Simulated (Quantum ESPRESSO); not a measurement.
# In K-edge XANES of YIn (Pm-3m)

What does one-electron theory with a core hole give for the In K edge of YIn (Pm-3m)?

Method: X-ray absorption near-edge structure, plane-wave PAW PBEsol, one-electron final states by a Lanczos continued fraction, in Quantum ESPRESSO 7.5.

### Step 1. Set-up

The structure is cubic, space group Pm-3m (No. 221). Conventional cell: a = 3.810 Å, b = 3.810 Å, c = 3.810 Å, α = 90.00°, β = 90.00°, γ = 90.00°. In has 8 Y at 3.30 Å nearest. Nearest to Y lie 8 In at 3.30 Å. Farther neighbours are not listed.

### Step 2. Ground state of the crystal

The ground state comes first: it tells whether the system has a gap, which decides how the excited electron is treated.

The PAW data sets are made with ld1.x, with reconstruction data.

The input, scf.in:

```
&control
   calculation='scf', prefix='x', pseudo_dir='../pp', outdir='tmp', tprnfor=.true.
/
&system
   ibrav=0, nat=2, ntyp=2, nbnd=16
   ecutwfc=41, ecutrho=290
   occupations='smearing', smearing='mv', degauss=0.015
/
&electrons
   conv_thr=2.0e-08, electron_maxstep=120
   mixing_beta=0.5
/
ATOMIC_SPECIES
In3 1.0 In.pbesol-dn-kjpaw.UPF
Y 1.0 Y.pbesol-spn-kjpaw.UPF
CELL_PARAMETERS angstrom
  3.81000000 0.00000000 0.00000000
  0.00000000 3.81000000 0.00000000
  0.00000000 0.00000000 3.81000000
ATOMIC_POSITIONS crystal
In3  0.00000000 0.00000000 0.00000000
Y    0.50000000 0.50000000 0.50000000
K_POINTS automatic
7 7 7 0 0 0
```

Launch:

```console
$ OMP_NUM_THREADS=1 mpirun --oversubscribe --bind-to none -np 4 pw.x -nk 4 -in scf.in > scf.out
```

The log of the run:

```text
     [... banner and references ...]
using ibrav=0 with symmetry is DISCOURAGED, use correct ibrav instead

     G-vector sticks info
     --------------------

     Using Slab Decomposition

     bravais-lattice index     =            0
     lattice parameter (alat)  =       7.1999  a.u.
     unit-cell volume          =     373.2257 (a.u.)^3
     number of atoms/cell      =            2
     number of atomic types    =            2
     number of electrons       =        24.00
     number of Kohn-Sham states=           16
     kinetic-energy cutoff     =      41.0000  Ry
     charge density cutoff     =     290.0000  Ry
     scf convergence threshold =      2.0E-08
     mixing beta               =       0.5000
     number of iterations used =            8  plain     mixing
     Exchange-correlation= SLA  PW   PSX  PSC
                           (   1   4  10   8   0   0   0)

     celldm(1)=   7.199857  celldm(2)=   0.000000  celldm(3)=   0.000000
     celldm(4)=   0.000000  celldm(5)=   0.000000  celldm(6)=   0.000000

     crystal axes: (cart. coord. in units of alat)
               a(1) = (   1.000000   0.000000   0.000000 )
               a(2) = (   0.000000   1.000000   0.000000 )
               a(3) = (   0.000000   0.000000   1.000000 )

     reciprocal axes: (cart. coord. in units 2 pi/alat)
               b(1) = (  1.000000  0.000000  0.000000 )
               b(2) = (  0.000000  1.000000  0.000000 )
               b(3) = (  0.000000  0.000000  1.000000 )

     PseudoPot. #1 for In:     Pseudo is Projector augmented-wave + core cor, Zval = 13.0

     ../pp/Y.pbesol-spn-kjpaw.UPF
     Pseudo is Projector augmented-wave + core cor, Zval = 11.0
     Shape of augmentation charge: PSQ
     Using radial grid of 1223 points,  6 beta functions with:
                l(1) =   0
                l(2) =   0
                l(3) =   1
                l(4) =   1
                l(5) =   2
                l(6) =   2
     Q(r) pseudized with 0 coefficients

     atomic species   valence    mass     pseudopotential
     In3              13.00     1.00000     In( 1.00)
     Y                11.00     1.00000     Y ( 1.00)

     48 Sym. Ops., with inversion, found

   Cartesian axes

     site n.     atom                  positions (alat units)
         1        In3    tau(   1) = (   0.0000000   0.0000000   0.0000000  )
         2        Y      tau(   2) = (   0.5000000   0.5000000   0.5000000  )

     number of k points=    20  Marzari-Vanderbilt smearing, width (Ry)=  0.0150
                       cart. coord. in units 2pi/alat
        k(    1) = (   0.0000000   0.0000000   0.0000000), wk =   0.0058309
        k(    2) = (   0.0000000   0.0000000   0.1428571), wk =   0.0349854
        k(    3) = (   0.0000000   0.0000000   0.2857143), wk =   0.0349854
        k(    4) = (   0.0000000   0.0000000   0.4285714), wk =   0.0349854
        k(    5) = (   0.0000000   0.1428571   0.1428571), wk =   0.0699708
[...]
k(   18) = (   0.2857143   0.2857143   0.4285714), wk =   0.1399417
        k(   19) = (   0.2857143   0.4285714   0.4285714), wk =   0.1399417
        k(   20) = (   0.4285714   0.4285714   0.4285714), wk =   0.0466472

     Dense  grid:    31103 G-vectors     FFT dimensions: (  40,  40,  40)

     Smooth grid:    13205 G-vectors     FFT dimensions: (  30,  30,  30)

     Initial potential from superposition of free atoms

     starting charge      23.9929, renormalised to      24.0000
     Starting wfcs are   22 randomized atomic wfcs
     Checking if some PAW data can be deallocated...

     per-process dynamical memory:    48.2 Mb

     Self-consistent Calculation

     iteration #  1     ecut=    41.00 Ry     beta= 0.50
     Davidson diagonalization with overlap
     ethr =  1.00E-02,  avg # of iterations =  2.0

     Threshold (ethr) on eigenvalues was too large:
     Diagonalizing with lowered threshold

     Davidson diagonalization with overlap
     ethr =  8.04E-05,  avg # of iterations =  3.8

     total energy              =    -684.07858071 Ry
     estimated scf accuracy    <       0.02238126 Ry

     iteration #  2     ecut=    41.00 Ry     beta= 0.50
     Davidson diagonalization with overlap
     ethr =  9.33E-05,  avg # of iterations =  2.0

     total energy              =    -684.08153544 Ry
     estimated scf accuracy    <       0.00202280 Ry

     iteration #  3     ecut=    41.00 Ry     beta= 0.50
     Davidson diagonalization with overlap
     ethr =  8.43E-06,  avg # of iterations =  2.6

     total energy              =    -684.08173046 Ry
     estimated scf accuracy    <       0.00027030 Ry

     iteration #  4     ecut=    41.00 Ry     beta= 0.50
     Davidson diagonalization with overlap
     ethr =  1.13E-06,  avg # of iterations =  2.7

     total energy              =    -684.08175637 Ry
     estimated scf accuracy    <       0.00002272 Ry

     iteration #  5     ecut=    41.00 Ry     beta= 0.50
     Davidson diagonalization with overlap
     ethr =  9.47E-08,  avg # of iterations =  3.2

     total energy              =    -684.08176036 Ry
     estimated scf accuracy    <       0.00000047 Ry

     iteration #  6     ecut=    41.00 Ry     beta= 0.50
     Davidson diagonalization with overlap
     ethr =  1.97E-09,  avg # of iterations =  4.7

     total energy              =    -684.08176080 Ry
     estimated scf accuracy    <       0.00000016 Ry

     iteration #  7     ecut=    41.00 Ry     beta= 0.50
     Davidson diagonalization with overlap
     ethr =  6.71E-10,  avg # of iterations =  2.1

     total energy              =    -684.08176082 Ry
     estimated scf accuracy    <       0.00000002 Ry

     iteration #  8     ecut=    41.00 Ry     beta= 0.50
     Davidson diagonalization with overlap
     ethr =  8.57E-11,  avg # of iterations =  2.2

     End of self-consistent calculation

          k = 0.0000 0.0000 0.0000 (  1647 PWs)   bands (ev):

   -32.2922 -12.2310 -12.2310 -12.2310  -3.6421  -3.6421  -3.5669  -3.5669
    -3.5669   2.8182  10.4208  10.4208  13.5379  13.5379  13.5381  14.0208

          k = 0.0000 0.0000 0.1429 (  1675 PWs)   bands (ev):

   -32.2903 -12.2669 -12.2284 -12.2284  -3.6398  -3.6200  -3.5707  -3.5707
    -3.5656   3.0656  10.0493  10.4936  12.6404  12.6404  13.0197  14.0322

          k = 0.0000 0.0000 0.2857 (  1667 PWs)   bands (ev):

   -32.2859 -12.3466 -12.2228 -12.2228  -3.6347  -3.5792  -3.5792  -3.5702
[...]
k = 0.0000 0.0000 0.4286 (  1662 PWs)   bands (ev):

[...]
k = 0.0000 0.1429 0.1429 (  1667 PWs)   bands (ev):

[...]
k = 0.2857 0.2857 0.4286 (  1660 PWs)   bands (ev):

[...]
k = 0.2857 0.4286 0.4286 (  1657 PWs)   bands (ev):

[...]
-3.4676   6.2043   8.6996   8.7300  11.0918  12.0059  13.2792  13.3430

          k = 0.4286 0.4286 0.4286 (  1643 PWs)   bands (ev):

   -32.2632 -12.3648 -12.3648 -12.3648  -3.6210  -3.6141  -3.6141  -3.4668
    -3.4668   6.9861   8.4689   8.4689   9.6148  13.4189  13.6240  13.6240

     the Fermi energy is    10.7200 ev

!    total energy              =    -684.08176082 Ry
     total all-electron energy =    -18524.990645 Ry
     estimated scf accuracy    <          9.5E-10 Ry
     smearing contrib. (-TS)   =       0.00050163 Ry
     internal energy E=F+TS    =    -684.08226245 Ry

     The total energy is F=E-TS. E is the sum of the following terms:
     one-electron contribution =     -52.23881086 Ry
     hartree contribution      =      42.59358579 Ry
     xc contribution           =     -63.47294668 Ry
     ewald contribution        =    -146.13762808 Ry
     one-center paw contrib.   =    -464.82646263 Ry

     convergence has been achieved in   8 iterations

     Forces acting on atoms (cartesian axes, Ry/au):

     atom    1 type  1   force =     0.00000000    0.00000000    0.00000000
     atom    2 type  2   force =     0.00000000    0.00000000    0.00000000

     Total force =     0.000000     Total SCF correction =     0.000000

     XML data file, charge density, pseudopotentials, collected wavefunctions

=------------------------------------------------------------------------------=
   JOB DONE.
=------------------------------------------------------------------------------=
```

Elapsed: 5 s, on 4 MPI ranks of Intel Xeon Platinum 8488C (Sapphire Rapids), shared host; peak memory 0.08 GiB.

Absorbing atoms carry a label of their own (element plus a letter or digit), as the spectrum program needs them as separate species.

The mesh shows no gap, so the system is treated as a metal and the core electron is put at the Fermi level (neutral cell).

### Step 3. Spectrum without a core hole, In atom 1

Without a hole the spectrum is the empty density of states of the right symmetry on the absorber, weighted by matrix elements. It needs only the small cell and serves as the baseline.

The absorber has 8 Y at 3.30 Å and 6 In at 3.81 Å (cube and octahedron, as in bcc, site symmetry m-3m).

The input, xspectra.in:

```
&input_xspectra
   calculation='xanes_dipole', edge='K'
   prefix='x', outdir='tmp', xiabs=1, xe0=10.72
   xonly_plot=.false., x_save_file='xanes.sav'
   xniter=3000, xcheck_conv=20, xerror=0.005
   xcoordcrys=.false., xepsilon(1)=1, xepsilon(2)=0, xepsilon(3)=0
/
&plot
   xnepoint=501, xemin=-10, xemax=70, terminator=.true., cut_occ_states=.true.
   xgamma=0.4
/
&pseudos
   filecore='../In.wfc'
/
&cut_occ
   cut_desmooth=0.1, cut_stepl=0.05, cut_stepu=0.05, cut_ierror=1e-5
/
6 6 6 0 0 0
```

Launch:

```console
$ OMP_NUM_THREADS=1 mpirun --oversubscribe --bind-to none -np 4 xspectra.x -nk 4 -in xspectra.in > xspectra.out
```

The log of the run:

```text
     [... banner and references ...]
Reading input_file

     calculation: xanes_dipole

     xepsilon  [cartesian coordinates]:   1.000000   0.000000   0.000000

     xonly_plot: FALSE
        => complete calculation: Lanczos + spectrum plot

     filecore (core-wavefunction file): ../In.wfc

     main plot parameters:
        cut_occ_states: TRUE
        gamma_mode:  constant
        -> using xgamma [eV]:  0.40
        xemin [eV]: -10.00
        xemax [eV]:  70.00
        xnepoint:  501
        xe0 [eV]:  10.720000 (energy zero read in input file)

[...]
x_save_file name:
     ->  xanes.sav
     x_save_file version:  2

     ... End STEP 1 ...

     ... Begin STEP 2 ...

     The spectrum is calculated using the following parameters:
        xe0 [eV]:   10.7200
        the occupied states are elimintate from the spectrum
        xemin [eV]: -10.00
        xemax [eV]:  70.00
        xnepoint:  501
        constant broadening parameter [eV]:    0.400
        Core level energy [eV]: -0.2794E+05
         (from electron binding energy of neutral atoms in X-ray data booklet)

     Cross-section successfully written in xanes.dat

     ... End STEP 2 ...

                                END JOB XSpectra
```

Wall time 12 s (4 MPI ranks); peak memory 0.08 GiB.

The core hole lives too briefly for so narrow a line (tabulated full width 7.9 eV). The run keeps xgamma small, and the tables are broadened afterwards: Lorentzian half width 3.96 eV (not a setting of the program: the run's 0.4 eV curve was folded afterwards with a further Lorentzian).

The In K spectrum, In atom 1, no core hole (energy from the energy zero of the input (xe0, at the border of filled and empty states); intensity scaled to a mean of 1 over the first 20 eV; folded afterwards to Lorentzian half width 3.96 eV; the points at xe0, where the cut of filled states can leave a spike, are interpolated):

| E (eV) | intensity |
| --- | --- |
| -2.00 | 0.38 |
| -1.25 | 0.44 |
| -0.50 | 0.50 |
| 0.25 | 0.56 |
| 1.00 | 0.62 |
| 1.75 | 0.68 |
| 2.50 | 0.73 |
| 3.25 | 0.79 |
| 4.00 | 0.85 |
| 4.75 | 0.91 |
| 5.50 | 0.97 |
| 6.25 | 1.02 |
| 7.00 | 1.06 |
| 7.75 | 1.09 |
| 8.50 | 1.10 |
| 9.25 | 1.10 |
| 10.00 | 1.10 |
| 10.75 | 1.10 |
| 11.50 | 1.09 |
| 12.25 | 1.09 |
| 13.00 | 1.08 |
| 13.75 | 1.08 |
| 14.50 | 1.08 |
| 15.25 | 1.09 |
| 16.00 | 1.10 |
| 16.75 | 1.11 |
| 17.50 | 1.12 |
| 18.25 | 1.13 |
| 19.00 | 1.14 |
| 19.75 | 1.14 |
| 20.50 | 1.14 |
| 21.25 | 1.14 |
| 22.00 | 1.14 |
| 22.75 | 1.14 |
| 23.50 | 1.14 |
| 24.25 | 1.15 |
| 25.00 | 1.16 |
| 25.75 | 1.18 |
| 26.50 | 1.19 |
| 27.25 | 1.20 |
| 28.00 | 1.20 |
| 28.75 | 1.20 |
| 29.50 | 1.20 |
| 30.25 | 1.19 |
| 31.00 | 1.17 |
| 31.75 | 1.15 |

Main maxima below 30 eV (height): 9.4 eV (1.10) and 28.4 eV (1.20). A K edge sees empty p states on the absorber.

### Step 4. Reference energy of the supercell

The photon energy needs a difference of total energies, so the cell and mesh of the coming hole run are first run without a hole.

The input, scf.in:

```
&control
   calculation='scf', prefix='x', pseudo_dir='../pp', outdir='tmp', tprnfor=.true.
/
&system
   ibrav=0, nat=8, ntyp=2, nbnd=59
   ecutwfc=41, ecutrho=290
   occupations='smearing', smearing='mv', degauss=0.015
/
&electrons
   conv_thr=8.0e-08, electron_maxstep=120
   mixing_beta=0.5
/
ATOMIC_SPECIES
In 1.0 In.pbesol-dn-kjpaw.UPF
Y 1.0 Y.pbesol-spn-kjpaw.UPF
CELL_PARAMETERS angstrom
  3.81000000 3.81000000 3.81000000
  -3.81000000 3.81000000 -3.81000000
  -3.81000000 3.81000000 3.81000000
ATOMIC_POSITIONS crystal
In   0.00000000 0.00000000 0.00000000
In   0.50000000 0.50000000 0.00000000
In   0.00000000 0.50000000 0.50000000
In   0.50000000 0.00000000 0.50000000
Y    0.50000000 0.00000000 0.00000000
Y    0.00000000 0.50000000 0.00000000
Y    0.50000000 0.50000000 0.50000000
Y    0.00000000 0.00000000 0.50000000
K_POINTS automatic
5 5 5 0 0 0
```

Launch:

```console
$ OMP_NUM_THREADS=1 mpirun --oversubscribe --bind-to none -np 4 pw.x -nk 4 -in scf.in > scf.out
```

The log of the run:

```text
     [... banner and references ...]
[banner, memory and clock lines left out]
Found identity + ( -0.5000 -0.5000 -0.0000) symmetry
     This is a supercell, fractional translations are disabled
     using ibrav=0 with symmetry is DISCOURAGED, use correct ibrav instead

     G-vector sticks info

     bravais-lattice index     =            0
     lattice parameter (alat)  =      12.4705  a.u.
     unit-cell volume          =    1492.9028 (a.u.)^3
[...]
atom    1 type  1   force =     0.00000000   -0.00000000    0.00000000
     atom    2 type  1   force =    -0.00000000   -0.00000000    0.00000000
     atom    3 type  1   force =    -0.00000000   -0.00000000   -0.00000000
[...]
atom    7 type  2   force =     0.00000000    0.00000000   -0.00000000
     atom    8 type  2   force =     0.00000000    0.00000000   -0.00000000

     Total force =     0.000000     Total SCF correction =     0.000000

     XML data file, charge density, pseudopotentials, collected wavefunctions
[key lines of the parts left out:]
!    total energy              =   -2736.32874396 Ry
the Fermi energy is    10.7338 ev
convergence has been achieved in   7 iterations
```

The job ended after 28 s (4 MPI ranks; peak memory 0.25 GiB).

Reference energy: -1008181.374 eV with the cores included.

### Step 5. The atom with a core hole

The frozen core must hold the hole, so the absorber gets a data set of its own.

The input, In.pbesol-dn-kjpaw-1sch.ld1.in:

```
&input
   title='In', zed=49., rel=1, iswitch=3, dft='PBESOL',
   config='1s1 2s2 2p6 3s2 3p6 3d10 4s2 4p6 5s2 5p2 4d10'
/
&inputp
   file_pseudopw='In.pbesol-dn-kjpaw-1sch.UPF', author='',
   lpaw=.true.,
   pseudotype=3,
   lloc=-1,
   rcloc=1.9,
   which_augfun='PSQ',
   rmatch_augfun_nc=.true.,
   nlcc=.true.,
   new_core_ps=.true.,
   rcore=1.2,
   tm=.true.,
   zval=14,
   lgipaw_reconstruction=.true., use_paw_as_gipaw=.true.
/
6
5S  1  0  2.00  0.00  1.80  2.00  0.0
5S  1  0  0.00  3.00  1.80  2.00  0.0
5P  2  1  2.00  0.00  1.90  2.50  0.0
5P  2  1  0.00  6.00  1.90  2.50  0.0
4D  3  2  10.00  0.00  1.40  1.70  0.0
4D  3  2  0.00  5.00  1.40  1.70  0.0
```

Launch:

```console
$ ld1.x < In.pbesol-dn-kjpaw-1sch.ld1.in > In.pbesol-dn-kjpaw-1sch.ld1.out
```

The log of the run:

```text
     [... banner and references ...]
PAW data will be used for GIPAW calculation
     --------------------------- All-electron run ----------------------------

     In
     scalar relativistic calculation

     atomic number is 49.00
     dft =PBESOL   lsd =0 sic =0 latt =0  beta=0.20 tr2=1.0E-14
     Exchange-correlation= PBESOL
                           (   1   4  10   8   0   0   0)
     mesh =1241 r(mesh) = 100.30140 a.u. xmin = -7.00 dx = 0.01250
     1 Ry =  13.60569312 eV, c = 137.03599908

     n l     nl                  e(Ry)          e(Ha)          e(eV)
     1 0     1S 1( 1.00)     -2086.0353     -1043.0177    -28381.9563
     2 0     2S 1( 2.00)      -317.6421      -158.8211     -4321.7415
     2 1     2P 1( 6.00)      -288.3529      -144.1765     -3923.2416
[...]
3 2     3D 1(10.00)       -34.8855       -17.4427      -474.6412
[...]
4 2     4D 1(10.00)        -1.9123        -0.9561       -26.0180

     final scf error:  3.7E-15 reached in  35 iterations

     Etot =   -9696.655038 Ry,   -4848.327519 Ha, -131929.712766 eV

     Ekin =   10037.932839 Ry,    5018.966420 Ha,  136573.033801 eV
     Encl =  -23927.547262 Ry,  -11963.773631 Ha, -325550.865237 eV
     Eh   =    4475.450405 Ry,    2237.725203 Ha,   60891.604802 eV
     Exc  =    -282.491020 Ry,    -141.245510 Ha,   -3843.486131 eV

     normalization and overlap integrals

     s(1S/1S) =  1.000000  <r> =   0.0295  <r2> =    0.0012  r(max) =   0.0192
     s(1S/2S) = -0.012900
     s(1S/3S) = -0.005396
     s(1S/4S) = -0.002402
[...]
s(2S/2S) =  1.000000  <r> =   0.1267  <r2> =    0.0189  r(max) =   0.1076
[...]
s(2P/2P) =  1.000000  <r> =   0.1099  <r2> =    0.0147  r(max) =   0.0849
[...]
Encl =  -23927.547262 Ry,  -11963.773631 Ha, -325550.865237 eV
     Eh   =    4475.450405 Ry,    2237.725203 Ha,   60891.604802 eV
     Exc  =    -282.491020 Ry,    -141.245510 Ha,   -3843.486131 eV

     normalization and overlap integrals

[...]
s(3S/5S) = -0.000297
[...]
s(3P/5P) = -0.000192
     s(3D/3D) =  1.000000  <r> =   0.3144  <r2> =    0.1174  r(max) =   0.2517
     s(3D/4D) = -0.000525
     s(4S/4S) =  1.000000  <r> =   0.8241  <r2> =    0.7686  r(max) =   0.7469
     s(4S/5S) = -0.000183
     s(4P/4P) =  1.000000  <r> =   0.8869  <r2> =    0.8993  r(max) =   0.7852
     s(4P/5P) = -0.000118
     s(5S/5S) =  1.000000  <r> =   2.4121  <r2> =    6.6509  r(max) =   2.0303
     s(5P/5P) =  1.000000  <r> =   3.2262  <r2> =   12.1942  r(max) =   2.5426
     s(4D/4D) =  1.000000  <r> =   1.0979  <r2> =    1.4353  r(max) =   0.8897

     ------------------------ End of All-electron run ------------------------

     ---------------------- Testing the pseudopotential ----------------------

     In
     scalar relativistic calculation

     atomic number is 49.00   valence charge is 14.00
     dft = SLA  PW   PSX  PSC   lsd =0 sic =0 latt =0  beta=0.20 tr2=1.0E-14
     mesh =1241 r(mesh) = 100.30140 xmin = -7.00 dx = 0.01250

     n l     nl             e AE (Ry)        e PS (Ry)    De AE-PS (Ry)
     1 0     5S   1( 2.00)       -0.76680       -0.76681        0.00000
     2 1     5P   1( 2.00)       -0.27422       -0.27422        0.00000
     3 2     4D   1(10.00)       -1.91229       -1.91229        0.00000

     eps = 2.0E-15  iter =  4

     Etot =   -9696.655038 Ry,   -4848.327519 Ha, -131929.712766 eV
     Etotps =  -394.903139 Ry,    -197.451569 Ha,   -5372.930916 eV

     Ekin =     257.134415 Ry,     128.567207 Ha,    3498.491936 eV
     Encl =    -490.406660 Ry,    -245.203330 Ha,   -6672.322527 eV
     Ehrt =     120.860119 Ry,      60.430059 Ha,    1644.385688 eV
     Ecxc =    -282.491012 Ry,    -141.245506 Ha,   -3843.486014 eV
     (Ecc =     -24.230028 Ry,     -12.115014 Ha,    -329.666330 eV)

     ---------------------- End of pseudopotential test ----------------------
```

Run time: 1.3 s. Hardware: 1 MPI rank; peak memory 0.12 GiB.

Removing the core electron and adding it to the valence shell costs the free atom 28045.0 eV.

(Continued in part 2 of 3.)

[Banner, clock and machine lines of the logs are left out without a mark of their own.]

[Logs are printed without paths, hosts, clocks, repeated set-up lines and the standing remarks that a program may print on its own settings, such as how far it seeks lower states.]

[Hosts, paths, dates, database ids (printed as entryN), source tags and the programs' standing remarks are cut or masked in the printed files.]

[Lists of maxima count a maximum above −3 eV only where it reaches 4 % of the highest in the window and stands out from its surroundings by 2 % of it (1.5 % where it reaches 55 %); shoulders and weaker maxima are passed over, and of the rest the first, up to two pre-edge ones and the few strongest are named.]
